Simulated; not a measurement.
# Offsets and T(E) for LiH/LiF

Aim: the band alignment of LiH/LiF and what a thin layer of the second crystal passes. The lead is LiH rock salt(001) and the layer set into it LiF rock salt(001), on a common net of side 2.878 Å (+1.5 % and +0.0 % against typed lattice constants near PBE's). Layer spacings come from each crystal relaxed along the normal on that net, and the joins take the mean spacing. The first steps treat the bulk crystals alone. r2SCAN has lattice constants of its own, so the true strain differs.

Program: an electronic-structure code. Level of theory: r2SCAN DFT, plane waves, PAW files, in the first sound run; inputs show where later runs differ. Results are calculated unless marked as measured.

The structure was built from a prototype and need not be the compound's stable phase.

### Step 1. Set-up

It takes space group Fm-3m (No. 225, cubic). The conventional cell has a = 4.070 Å, b = 4.070 Å, c = 4.070 Å, α = 90.00°, β = 90.00°, γ = 90.00°. F has 6 Li at 2.03 to 2.04 Å nearest. Nearest to Li lie 6 F at 2.03 to 2.04 Å. Farther neighbours and most contacts between anions are not listed.

### Step 2. Relaxing along the normal, strain 0, crystal LiF rock salt(001)

The crystal is held to the common net and relaxed along the normal.

Input file input.yaml:

```yaml
crystal:
  lattice:
    - [2.878, 0.0, 0.0]
    - [0.0, 2.878, 0.0]
    - [0.0, 0.0, 4.0699253572]
  atoms:
    - { symbol: F, position: [0.0, 0.0, 0.0] }
    - { symbol: Li, position: [0.5, 0.5, 0.0] }
    - { symbol: F, position: [0.5, 0.5, 0.5] }
    - { symbol: Li, position: [0.0, 0.0, 0.5] }
kpoints:
  mp_grid: { grid: [8, 8, 6] }
scf:
  occupations: { method: fixed }
  max_iter: 120
hamiltonian:
  xc: r2scan
output: {}
relax:
  f_tol: 0.01
  max_steps: 40
  cell: { fix: [a, b, angles] }
```

On the command line:

```bash
dft run input.yaml --threads 4 --pin off --max-ram 10240MiB --backend cpu --events-out ev --progress --plain --runs-dir out
```

Numbers of over 12 decimals in the logs are rounded to 6 here.

The log of the run:

```text
Engine: dft, x86_64-unknown-linux-gnu
Pseudopotentials: kind: paw
Pseudopotential: F, paw, valence charge 7, recommended cutoff 500 eV (meta_gga), F.paw
Pseudopotential: Li, paw, valence charge 3, recommended cutoff 500 eV (meta_gga), Li.paw
Functional definition: r2SCAN
  parameter k0 = 0.174
  parameter k1 = 0.065
  parameter a1 = 4.9479
  exchange = r2scan_x(k0 = k0, k1 = k1, a1 = a1)
  correlation = r2scan_c
Crystal: 4 atoms, lattice volume = 33.711 Å³
Basis set: ecut = 500 eV, 855 PW (Γ), exchange–correlation on 96×96×120 points (64 copies of the dense FFT grid, shifted against one another)
Bands: 14, of which v1, the nominal top of the filled ones, is band 10 counted from 1 (9 counted from 0)
Symmetry: 32 space group operations
Space group: I4/mmm (ITA 139), of the structure as read, at distance tolerance 3.2e-5 Å
k-points: 60 of 384
Non-local potential: F, projectors of the file, l = 0: 2, l = 1: 2, l = 2: 1
Non-local potential: Li, projectors of the file, l = 0: 3, l = 1: 2, l = 2: 1
PAW form: soft (Blöchl's): semilocal exchange-correlation on the pseudo side does not see the compensation charge
PAW frozen core: F, regenerated for the run's functional (the file was generated under x = pbe(κ = 0.804, μ = 0.219515), c = pbe(β = 0.066725))
PAW one-centre angular grid: F, 302 points (default); XC on 160 Gauss nodes
PAW one-centre angular grid: Li, 302 points (default); XC on 327 of its mesh's 2665 points in the sphere
Initial density: superposition of atomic densities (neutral atoms: chi_scale 0, normalization atom), corrected by the library's trained network
Initial wavefunctions: pseudopotential atomic-orbital guess
Functional: x = r2scan, c = r2scan; τ floored in thin density (d = 2e-4 eV/Å³)
SCF iter   1: F=—  HF=-2036.553525 eV  |F-HF|=—  |Δ(HF+E_count)|=         —  Δρ=7.72e-3  dr2=1.82e-2  dr2_τ=6.32e-2  ethr=1.77e-3  ⟨swp⟩=4.0  Hψ=3844  notcnv=0  defer=94
preconditioner: auto → none  [insulator: Δε(μ)=9.952 eV  Ē_g=21.504 eV  n_scr=6 (ndim 8)  ℏωp=25.6 eV  f_vac=0.000  ε∞_Penn≈2.4]
SCF iter   2: F=—  HF=-2036.638079 eV  |F-HF|=—  |Δ(HF+E_count)|=   8.46e-2  Δρ=4.63e-3  dr2=1.82e-3  dr2_τ=6.44e-4  ethr=9.08e-5  ⟨swp⟩=3.0  Hψ=2062  notcnv=0  defer=109
SCF iter   3: F=—  HF=-2036.637866 eV  |F-HF|=—  |Δ(HF+E_count)|=   2.13e-4  Δρ=1.54e-3  dr2=3.63e-4  dr2_τ=6.17e-5  ethr=9.08e-6  ⟨swp⟩=2.2  Hψ=1334  notcnv=0  defer=117
SCF iter   4: F=—  HF=-2036.637794 eV  |F-HF|=—  |Δ(HF+E_count)|=   7.22e-5  Δρ=5.35e-4  dr2=4.08e-5  dr2_τ=6.74e-6  ethr=1.81e-6  ⟨swp⟩=1.7  Hψ=905  notcnv=0  defer=93
SCF iter   5: F=—  HF=-2036.637787 eV  |F-HF|=—  |Δ(HF+E_count)|=   6.23e-6  Δρ=9.46e-5  dr2=1.03e-6  dr2_τ=2.35e-7  ethr=2.04e-7  ⟨swp⟩=1.0  Hψ=840  notcnv=0
SCF iter   6: F=-2036.637788 eV  HF=-2036.637788 eV  |F-HF|=2.37e-8  |Δ(HF+E_count)|=   1.57e-7  Δρ=1.14e-5  dr2=1.13e-8  dr2_τ=4.43e-9  ethr=5.00e-10  ⟨swp⟩=3.4  Hψ=2347  notcnv=0
SCF 1 converged in 6 iterations: F = -2036.637788 eV  dr2 = 1.13e-8
  greatest PAW one-centre occupation: 0.999 electrons in one spin orbital (limit 2), on the Li atom at site 3 (counted from 0), in its partial waves of l = 0
relax step   1: F+E_penalty+E_count = -2036.63778759 eV  Δ(F+E_penalty+E_count) = +0.000e0 eV  max|allowed force component| = 3.313e-29 eV/Å  Δτ_max = 0.0000 Å  P = -4.057 GPa  Ω = 33.711 Å³  fix = [a, b, alpha, beta, gamma]  reactions: a -4.058, b -4.058 GPa  (6 SCF iters, dr2 threshold 1.00e-7 eV, accepted)
Crystal: 4 atoms, lattice volume = 33.489 Å³
Initial density: handed on by an earlier stage of this run
Initial wavefunctions: those handed on with the density
iter 1 solved again at ethr=2.15e-7 eV; its pass at ethr=3.10e-3 eV (dr2=4.30e-5 eV) is discarded
SCF iter   1: F=—  HF=-2036.642422 eV  |F-HF|=—  |Δ(HF+E_count)|=         —  Δρ=5.43e-4  dr2=5.70e-5  dr2_τ=9.69e-4  ethr=2.15e-7  ⟨swp⟩=2.1  Hψ=4416  notcnv=0  defer=50
automatic band count: iteration 1 solves 13 bands in place of 14: the levels show a gap, and the empty bands left out lie too high to hold charge; the band table lists the bands solved (type scf.n_extra_bands for more)
preconditioner: auto → none  [insulator: Δε(μ)=9.838 eV  Ē_g=20.474 eV  n_scr=6 (ndim 8)  ℏωp=25.7 eV  f_vac=0.000  ε∞_Penn≈2.6]
SCF iter   2: F=—  HF=-2036.643086 eV  |F-HF|=—  |Δ(HF+E_count)|=   6.64e-4  Δρ=2.48e-4  dr2=1.19e-5  dr2_τ=1.43e-6  ethr=2.15e-7  ⟨swp⟩=2.0  Hψ=1501  notcnv=0  defer=59
SCF iter   3: F=—  HF=-2036.643094 eV  |F-HF|=—  |Δ(HF+E_count)|=   8.39e-6  Δρ=1.19e-4  dr2=2.56e-6  dr2_τ=3.24e-7  ethr=5.94e-8  ⟨swp⟩=2.2  Hψ=1330  notcnv=0  defer=59
SCF iter   4: F=-2036.643094 eV  HF=-2036.643094 eV  |F-HF|=7.41e-8  |Δ(HF+E_count)|=   1.70e-8  Δρ=2.47e-5  dr2=5.48e-8  dr2_τ=1.56e-8  ethr=2.00e-9  ⟨swp⟩=2.6  Hψ=2855  notcnv=0
SCF 2 converged in 4 iterations: F = -2036.643094 eV  dr2 = 5.48e-8
relax step   2: F+E_penalty+E_count = -2036.64309424 eV  Δ(F+E_penalty+E_count) = -5.307e-3 eV  max|allowed force component| = 8.098e-30 eV/Å  Δτ_max = 0.0000 Å  P = -3.658 GPa  Ω = 33.489 Å³  energy of the carried Pulay correction = +1.593e-4 eV  fix = [a, b, alpha, beta, gamma]  reactions: a -3.802, b -3.802 GPa  (4 SCF iters, dr2 threshold 4.00e-7 eV, accepted)
Crystal: 4 atoms, lattice volume = 32.401 Å³
Basis set: ecut = 500 eV, 839 PW (Γ), exchange–correlation on 96×96×120 points (64 copies of the dense FFT grid, shifted against one another)
iter 1 solved again at ethr=8.31e-6 eV; its pass at ethr=3.10e-3 eV (dr2=1.66e-3 eV) is discarded
SCF iter   1: F=—  HF=-2036.651863 eV  |F-HF|=—  |Δ(HF+E_count)|=         —  Δρ=3.04e-3  dr2=1.68e-3  dr2_τ=2.46e-2  ethr=8.31e-6  ⟨swp⟩=1.2  Hψ=4632  notcnv=0  defer=54
automatic band count: iteration 1 solves 13 bands in place of 14: the levels show a gap, and the empty bands left out lie too high to hold charge; the band table lists the bands solved (type scf.n_extra_bands for more)
preconditioner: auto → none  [insulator: Δε(μ)=10.126 eV  Ē_g=20.834 eV  n_scr=6 (ndim 8)  ℏωp=26.1 eV  f_vac=0.000  ε∞_Penn≈2.6]
SCF iter   2: F=—  HF=-2036.652710 eV  |F-HF|=—  |Δ(HF+E_count)|=   8.47e-4  Δρ=1.34e-3  dr2=3.33e-4  dr2_τ=4.52e-5  ethr=8.31e-6  ⟨swp⟩=3.0  Hψ=1619  notcnv=0  defer=59
SCF iter   3: F=—  HF=-2036.652898 eV  |F-HF|=—  |Δ(HF+E_count)|=   1.89e-4  Δρ=6.42e-4  dr2=7.79e-5  dr2_τ=9.32e-6  ethr=1.67e-6  ⟨swp⟩=2.9  Hψ=1488  notcnv=0  defer=58
SCF iter   4: F=—  HF=-2036.652910 eV  |F-HF|=—  |Δ(HF+E_count)|=   1.13e-5  Δρ=1.06e-4  dr2=8.25e-7  dr2_τ=1.86e-7  ethr=3.89e-7  ⟨swp⟩=2.4  Hψ=1286  notcnv=0  defer=59
SCF iter   5: F=-2036.652911 eV  HF=-2036.652911 eV  |F-HF|=8.46e-8  |Δ(HF+E_count)|=   1.48e-6  Δρ=3.38e-5  dr2=8.74e-8  dr2_τ=2.51e-8  ethr=2.00e-9  ⟨swp⟩=4.0  Hψ=2693  notcnv=0
SCF 3 converged in 5 iterations: F = -2036.652911 eV  dr2 = 8.74e-8
relax step   3: F+E_penalty+E_count = -2036.65291135 eV  Δ(F+E_penalty+E_count) = -9.817e-3 eV  max|allowed force component| = 2.727e-30 eV/Å  Δτ_max = 0.0000 Å  P = -1.272 GPa  Ω = 32.401 Å³  energy of the carried Pulay correction = +9.663e-4 eV  fix = [a, b, alpha, beta, gamma]  reactions: a -2.421, b -2.421 GPa  (5 SCF iters, dr2 threshold 4.00e-7 eV, accepted)
[...]
relax step   4: F+E_penalty+E_count = -2036.65342941 eV  Δ(F+E_penalty+E_count) = -5.181e-4 eV  max|allowed force component| = 6.748e-31 eV/Å  Δτ_max = 0.0000 Å  P = -1.799 GPa  Ω = 32.613 Å³  energy of the carried Pulay correction = +8.059e-4 eV  fix = [a, b, alpha, beta, gamma]  reactions: a -2.707, b -2.707 GPa  (4 SCF iters, dr2 threshold 4.00e-7 eV, accepted)
[...]
relax step   5: F+E_penalty+E_count = -2036.65244210 eV  Δ(F+E_penalty+E_count) = +9.873e-4 eV  max|allowed force component| = 9.201e-30 eV/Å  Δτ_max = 0.0000 Å  P = -1.771 GPa  Ω = 32.613 Å³  fix = [a, b, alpha, beta, gamma]  reactions: a -2.689, b -2.689 GPa  stress off target by 6.55e-2 GPa on what of the cell is left free  SCF on the basis re-selected at this cell (its energy is not comparable with the rows above)  (6 SCF iters)
[...]
relax step   6: F+E_penalty+E_count = -2036.65243465 eV  Δ(F+E_penalty+E_count) = +7.456e-6 eV  max|allowed force component| = 5.411e-30 eV/Å  Δτ_max = 0.0000 Å  P = -1.803 GPa  Ω = 32.627 Å³  energy of the carried Pulay correction = -1.040e-5 eV  fix = [a, b, alpha, beta, gamma]  reactions: a -2.706, b -2.706 GPa  (3 SCF iters, dr2 threshold 1.07e-8 eV, accepted)
iter 1 solved again at ethr=2.43e-8 eV; its pass at ethr=3.10e-3 eV (dr2=4.86e-6 eV) is discarded
SCF iter   1: F=—  HF=-2036.652443 eV  |F-HF|=—  |Δ(HF+E_count)|=         —  Δρ=7.59e-6  dr2=9.97e-9  dr2_τ=1.51e-9  ethr=2.43e-8  ⟨swp⟩=2.0  Hψ=5670  notcnv=0  defer=110
preconditioner: auto → none  [insulator: Δε(μ)=10.042 eV  Ē_g=21.570 eV  n_scr=6 (ndim 8)  ℏωp=26.0 eV  f_vac=0.000  ε∞_Penn≈2.5]
SCF iter   2: F=—  HF=-2036.652441 eV  |F-HF|=—  |Δ(HF+E_count)|=   1.26e-6  Δρ=2.77e-6  dr2=1.29e-9  dr2_τ=3.24e-10  ethr=4.98e-11  ⟨swp⟩=2.0  Hψ=1302  notcnv=0  defer=74
SCF iter   3: F=—  HF=-2036.652441 eV  |F-HF|=—  |Δ(HF+E_count)|=  5.53e-10  Δρ=1.33e-6  dr2=2.65e-10  dr2_τ=6.99e-11  ethr=6.43e-12  ⟨swp⟩=2.3  Hψ=1181  notcnv=0  defer=74
SCF iter   4: F=—  HF=-2036.652441 eV  |F-HF|=—  |Δ(HF+E_count)|=  3.02e-10  Δρ=5.42e-7  dr2=4.65e-11  dr2_τ=1.00e-11  ethr=1.32e-12  ⟨swp⟩=2.0  Hψ=1391  notcnv=0  defer=74
SCF iter   5: F=-2036.652441 eV  HF=-2036.652441 eV  |F-HF|=2.73e-12  |Δ(HF+E_count)|=  5.87e-11  Δρ=1.14e-7  dr2=2.09e-12  dr2_τ=4.43e-13  ethr=1.00e-12  ⟨swp⟩=3.0  Hψ=2280  notcnv=0
SCF 7 converged in 5 iterations: F = -2036.652441 eV  dr2 = 2.09e-12
relax step   7: F+E_penalty+E_count = -2036.65244140 eV  Δ(F+E_penalty+E_count) = -6.757e-6 eV  max|allowed force component| = 1.366e-29 eV/Å  Δτ_max = 0.0000 Å  P = -1.804 GPa  Ω = 32.627 Å³  fix = [a, b, alpha, beta, gamma]  reactions: a -2.707, b -2.707 GPa  stress off target by 2.48e-3 GPa on what of the cell is left free  SCF on the basis re-selected at this cell (its energy is not comparable with the rows above)  (5 SCF iters)
basis re-selected at this cell: Δ(F+E_penalty+E_count) = -6.757e-6 eV, ΔP = -0.001 GPa vs the last step (what re-selecting the basis moved, of the pressure what is left beyond the Pulay correction that the steps carried, after the strain that the cell walked since its last selection, with what the two solves' SCF thresholds leave and, on support functions, any second-order correction that the steps lacked; it is no m [...]
SCF converged after 5 iterations
Free energy (F): -2036.652441 eV
Harris-Foulkes:  -2036.652441 eV  (|F-HF|=2.73e-12)
Internal energy: -2036.652441 eV  (E = F + TS)
E sigma→0 (E₀):  -2036.652441 eV
Fermi energy:    0.403761 eV
--- Per-component energies (eV) ---
  E_band       = -256.486964
  E_kinetic    = 464.417747
  E_local      = -1285.194452  (includes V_loc(G=0)·N_el)
  E_nonlocal   = 79.277219
  E_hartree    = 451.663632
  E_xc         = -182.139848
  E_vxc        = -266.509702  (∫ρ·V_xc dr)
  E_paw        = -450.098809  (= ΣΔE_a)
  E_vpaw       = -171.198076  (= ΣTr[D̂ρ^β])
  E_aug_tail   = 0.001752  (compensation charges beyond the density's cutoff)
  E_vtau       = 19.391264  (kinetic-family band-sum trace: ∫τ·v_τ [+ j·A + Jᵃ·Aᵃ] dr)
  E_ewald      = -1114.516899
  E_core_change = -0.062783  (= ΣΔE_core)
  E_smearing   = -0.000000  (= −TS)
  E_closure    = 0.000000  (closes the sum)
  Σ components = -2036.652441   (vs F -2036.652441, Δ=0.00e0)
--- Forces (eV/Å), atoms counted from 1 ---
  atom   1  F      0.00000000    -0.00000000     0.00000000
  atom   2  Li     0.00000000    -0.00000000     0.00000000
  atom   3  F      0.00000000    -0.00000000    -0.00000000
  atom   4  Li     0.00000000     0.00000000     0.00000000
  max |Σ_I F_I| component: 2.11e-29 eV/Å
--- Stress (GPa, compression-positive) ---
       -2.707031      -0.000000       0.000000
       -0.000000      -2.707031      -0.000000
        0.000000      -0.000000       0.002483
  P = ⅓ Tr σ = -1.8039 GPa (-18.039 kbar)
--- Relaxed structure (5 steps of the walk, 5 accepted, 2 SCFs on fresh bases) ---
  F+E_penalty+E_count = -2036.65244140 eV   max|allowed force component| = 1.366e-29 eV/Å   (the final SCF, on the basis selected at the relaxed cell)
  cell:  # Å, volume = 32.6267 Å³
    - [2.878, 0, 0]
    - [0, 2.878, 0]
    - [0, 0, 3.939046]
  atoms:
    - { symbol: F, position: [0, 0, 0] }
    - { symbol: Li, position: [0.500000, 0.500000, 0] }
    - { symbol: F, position: [0.500000, 0.500000, 0.5] }
    - { symbol: Li, position: [0, 0, 0.5] }
```

Elapsed: 5.7 s, on 4 threads of Intel Xeon Platinum 8259CL at 2.50GHz (Skylake/Cascade Lake), shared host; peak memory 0.48 GiB; 20 s of CPU time.

Relaxation path:

| step | energy less that of the first step (eV) | largest force component (eV/Å) | pressure (GPa) | volume (Å³) |
| --- | --- | --- | --- | --- |
| 1 | 0.0000 | 0.0000 | -4.06 | 33.71 |
| 2 | -0.0053 | 0.0000 | -3.66 | 33.49 |
| 3 | -0.0151 | 0.0000 | -1.27 | 32.40 |
| 4 | -0.0156 | 0.0000 | -1.80 | 32.61 |
| 5* | -0.0147 | 0.0000 | -1.77 | 32.61 |
| 6 | -0.0146 | 0.0000 | -1.80 | 32.63 |
| 7* | -0.0147 | 0.0000 | -1.80 | 32.63 |

Relaxation steps marked * repeat the geometry before them on a plane-wave basis chosen anew for their cell, so energy and pressure can jump there.

Forces are held to the 32 operations that the run works with; a distortion that breaks them can't arise in this run.

| cell as run | before | after | change |
| --- | --- | --- | --- |
| a (Å) | 2.878 | 2.878 | +0.0 % |
| b (Å) | 2.878 | 2.878 | +0.0 % |
| c (Å) | 4.070 | 3.939 | -3.2 % |
| volume (Å³/atom) | 8.43 | 8.16 | -3.2 % |

Final coordinates:

```xyz
4
Lattice="2.8780 0.0000 0.0000 0.0000 2.8780 0.0000 0.0000 0.0000 3.9390" Properties=species:S:1:pos:R:3 pbc="T T T"
F     0.0000    0.0000    0.0000
Li    1.4390    1.4390    0.0000
F     1.4390    1.4390    1.9695
Li    0.0000    0.0000    1.9695
```

Numbers from this step:

```
free energy  : -2036.6524 eV
Fermi energy : 0.4038 eV
pressure     : -1.804 GPa
```

### Step 3. The bulk crystal and its band edges, strain 0, crystal LiF rock salt(001)

The band edges of this cell are searched, off the mesh as well.

input.yaml, as its differences from that of step 2:

```diff
@@ -4,3 +4,3 @@
     - [0.0, 2.878, 0.0]
-    - [0.0, 0.0, 4.0699253572]
+    - [0.0, 0.0, 3.9390458964]
   atoms:
@@ -12,2 +12,3 @@
   mp_grid: { grid: [8, 8, 6] }
+  band_path: { path: [VBM, CBM], npoints: 24 }
 scf:
@@ -17,6 +18,7 @@
   xc: r2scan
-output: {}
-relax:
-  f_tol: 0.01
-  max_steps: 40
-  cell: { fix: [a, b, angles] }
+output:
+  eigenvalues: true
+checkpoint:
+  write: LiF.run
+  compress: false
+  write_wavefunctions: false
```

The log of the run:

```text
[...]
Crystal: 4 atoms, lattice volume = 32.627 Å³
Basis set: ecut = 500 eV, 839 PW (Γ), exchange–correlation on 96×96×120 points (64 copies of the dense FFT grid, shifted against one another)
Bands: 14, of which v1, the nominal top of the filled ones, is band 10 counted from 1 (9 counted from 0)
Symmetry: 32 space group operations
[...]
k-points: 60 of 384
[...]
SCF iter   1: F=—  HF=-2036.566962 eV  |F-HF|=—  |Δ(HF+E_count)|=         —  Δρ=7.59e-3  dr2=1.67e-2  dr2_τ=6.60e-2  ethr=1.77e-3  ⟨swp⟩=4.1  Hψ=3860  notcnv=0  defer=91
[...]
SCF iter   6: F=-2036.652441 eV  HF=-2036.652441 eV  |F-HF|=3.39e-8  |Δ(HF+E_count)|=   7.76e-8  Δρ=1.56e-5  dr2=1.96e-8  dr2_τ=7.60e-9  ethr=5.00e-10  ⟨swp⟩=3.1  Hψ=3019  notcnv=0
SCF 1 converged in 6 iterations: F = -2036.652441 eV  dr2 = 1.96e-8
[...]
NSCF: frozen V_eff on 40 k-points
[...]
SCF converged after 6 iterations
Free energy (F): -2036.652441 eV
[...]
Internal energy: -2036.652441 eV  (E = F + TS)
E sigma→0 (E₀):  -2036.652441 eV
Fermi energy:    0.403780 eV
[...]
--- Band table (eV; the first three rows and the last of 60) ---
  k-point 0: bands = [... 6 lower, -0.6892, 0.3211, 0.4038, 0.4038, 10.4461, 16.8458, 17.6264, 19.1826]
  k-point 1: bands = [... 6 lower, -0.6185, 0.1556, 0.3281, 0.3281, 10.7513, 16.0490, 17.8978, 19.7053]
  k-point 2: bands = [... 6 lower, -0.4236, -0.3203, 0.1230, 0.1230, 11.6271, 14.5305, 18.7112, 20.6257]
  k-point 59: bands = [... 6 lower, -1.6308, -1.6308, -0.4685, -0.4685, 16.4733, 16.4733, 16.4733, 16.4733]
```

Run time: 2.1 s. Hardware: 4 threads; peak memory 0.44 GiB; 6.8 s of CPU time.

In the SCF lines HF is the Harris–Foulkes energy and dr2 the Hartree energy of the density residual, in eV; the loop may stop once dr2 is under the threshold and the program's other checks hold. Hψ counts applications of the Hamiltonian.

This step gave:

```yaml
gap_on_the_k_mesh: 10.04 eV
gap_on_path: 10.04 eV, by band count; negative where bands overlap
edge_places_on_path: 0, 0 1/A along the path
```

Levels at VBM (eV): -3.00, -1.09, -1.09, -0.08, 0.00, 0.00.

The searched edges give 10.0 eV, as on the mesh.

(Continued in part 2 of 5.)

[Logs are printed without paths, hosts, clocks, repeated set-up lines and the standing remarks that a program may print on its own settings, such as how far it seeks lower states.]

[Hosts, paths, dates, database ids (printed as entryN), source tags and the programs' standing remarks are cut or masked in the printed files.]
